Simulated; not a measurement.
# Random alloy of the zinc-blende GaAs-GaSb line, x = 0.75 (64 atoms) under strain: runs compared

How stiff is random alloy of the zinc-blende GaAs-GaSb line, x = 0.75 (64 atoms)?

Computed with an electronic-structure code: Kohn-Sham DFT, PBE, PAW (set soft_2), plane waves.

### 1. The cell as built

The cell holds 64 atoms: 32 Ga, 8 As and 24 Sb. Its edges and angles: a = 12.190 Å, b = 12.190 Å, c = 12.190 Å, α = 90.0°, β = 90.0°, γ = 90.0°. It derives from GaAs and GaSb. Zinc-blende GaAs-GaSb: 64 atoms, 24 of 32 As sites given to Sb at random, cell and internal coordinates interpolated linearly between the end members (Vegard's rule); not relaxed, displaced by a Gaussian of 0.02 Å. Lattice constants are starting values near those of PBE.

Limits known from the start: Sampling is at Γ alone. No spin–orbit coupling is included, so levels derived from the heavy atoms are approximate.

### 2. The reference run

The reference is a single point at the end of the relaxation.

Every strained cell starts from the geometry of this run, and its atoms are relaxed with the cell held.

Its input, with most atom lines left out:

```yaml
crystal:
  lattice:
    - [12.28772, 0.0635, -0.07325]
    - [0.0635, 12.30114, 0.06781]
    - [-0.07325, 0.06781, 12.26159]
  atoms:
    - { symbol: Ga, position: [0.00859, 0.00399, 0.00958] }
    - { symbol: As, position: [0.12845, 0.12555, 0.12448] }
    - { symbol: Ga, position: [0.00718, 0.2412, 0.24371] }
    - { symbol: Sb, position: [0.12667, 0.37216, 0.3712] }
    - { symbol: Ga, position: [0.24021, 0.99829, 0.2498] }
    - { symbol: Sb, position: [0.37116, 0.12397, 0.37299] }
    - { symbol: Ga, position: [0.25687, 0.24413, 0.00784] }
    [... atom lines 8 to 64 left out ...]
kpoints:
  mp_grid: { grid: [1, 1, 1] }
hamiltonian:
  xc: pbe
scf:
  occupations: { method: gaussian, width: 0.05 }
output:
  forces: true
  stress: true
  populations: true
  dos:
    method: { smearing: { sigma: 0.1 } }
    de: 0.1
    projected: { site_lists: { As: [As], Ga: [Ga], Sb: [Sb] } }
  eigenvalues: true
  write_density: true
  write_potential: true
  volumetric_format: npy
```

- free energy per atom: -4930.3134 eV/atom
- r.m.s. force component: 0.00853 eV/Å
- pressure: 0.007372 GPa

Filled and empty levels are parted by 0.186 eV at Γ alone; the mesh holds the band edges only if they fold onto it, so the gap at this level can be narrower or closed.

### 3. The runs

Each row is one run, on 4 threads of Arm Neoverse V1, shared host. The free energy is the program's total, comparable only between runs with the same functional, potentials and atoms.

| run | atoms | outcome | ionic steps, all passes | free energy (eV) | time | host memory (GiB) |
| --- | --- | --- | --- | --- | --- | --- |
| Single point at the start | 64 | converged | - | -315537.762 | 34 s | 2.8 |
| Cell and atoms relaxed | 64 | converged | 8 | -315540.059 | 4.7 min | 3.0 |
| Single point at the relaxed geometry | 64 | converged | - | -315540.059 | 51 s | 2.9 |
| Volume -3 % | 64 | converged | 2 | -315539.801 | 69 s | 2.9 |
| Volume +3 % | 64 | converged | 2 | -315539.833 | 68 s | 3.0 |
| Volume -6 % | 64 | converged | 3 | -315538.986 | 1.7 min | 2.7 |
| Volume +6 % | 64 | converged | 3 | -315539.209 | 1.8 min | 3.1 |
| Volume -10 % | 64 | converged | 4 | -315536.994 | 2 min | 2.6 |
| Stretched by 1 % along x | 64 | converged | 2 | -315540.021 | 66 s | 3.0 |
| Compressed by 1 % along x | 64 | converged | 2 | -315540.020 | 68 s | 2.9 |
| Sheared by 2 % in xy | 64 | converged | 3 | -315539.985 | 1.8 min | 2.9 |

In some runs the program notes that the SCF threshold is loose for the stress.

### 4. Pressure against volume

Atoms are relaxed at each volume, in the scaled cell.

```csv
volume change (%),volume (Å³/atom),energy change (meV/atom),pressure (GPa),largest move on relaxing (Å),bonds
-10,26.061,47.88,5.30,0.06,128
-6,27.219,16.77,3.24,0.02,128
-3,28.088,4.03,1.52,0.00,128
+0,28.956,0.00,0.01,-,128
+3,29.825,3.52,-1.27,0.00,128
+6,30.694,13.28,-2.31,0.01,128
```

### 5. Uniaxial strain and shear

Stress (GPa, compression positive) less that of the relaxed cell, atoms relaxed:

```csv
strain,xx,yy,zz,xy,energy change (meV/atom)
stretched by 1 % along x,-0.661,-0.346,-0.344,-0.026,0.59
compressed by 1 % along x,0.666,0.378,0.383,0.028,0.61
sheared by 2 % in xy,-0.069,-0.090,0.109,-0.583,1.15
```

### 6. What came out

The bulk modulus, from the slope of pressure against ln V over the three points nearest the relaxed volume, is 46.5 GPa; between neighbouring points the slope runs 47, 55, 50, 43 and 36 GPa from the smallest volume up, without a steady fall, so no pressure derivative is given. In the Cartesian axes of the cell, finite differences give C11 = 66.3, C12 = 36.2, C13 = 36.3 and C66 = 29.1 GPa (the shear of 2 % is the engineering strain, εxy = 0.01). The mean of C11, C12 and C13, which equals the bulk modulus in a cubic or isotropic solid, is 46.3 GPa: it agrees with the bulk modulus within 10 %.

**Limits.** Strains are finite and relaxations stop at the force tolerance of the input, which can leave moduli too stiff; they are those of a static cell at zero temperature. Volumes are changed with the cell's shape held, so in an anisotropic solid the modulus lies over the one under free hydrostatic load. The program notes that the SCF threshold of the relaxations is loose for the stress. The host structure and its lattice constant were typed by rule, without a check against the phase diagram.

The DFT runs together took 18 min of wall time.

[Logs are printed without paths, hosts, clocks, repeated set-up lines and the standing remarks that a program may print on its own settings, such as how far it seeks lower states.]

[Hosts, paths, dates, database ids (printed as entryN), source tags and the programs' standing remarks are cut or masked in the printed files.]
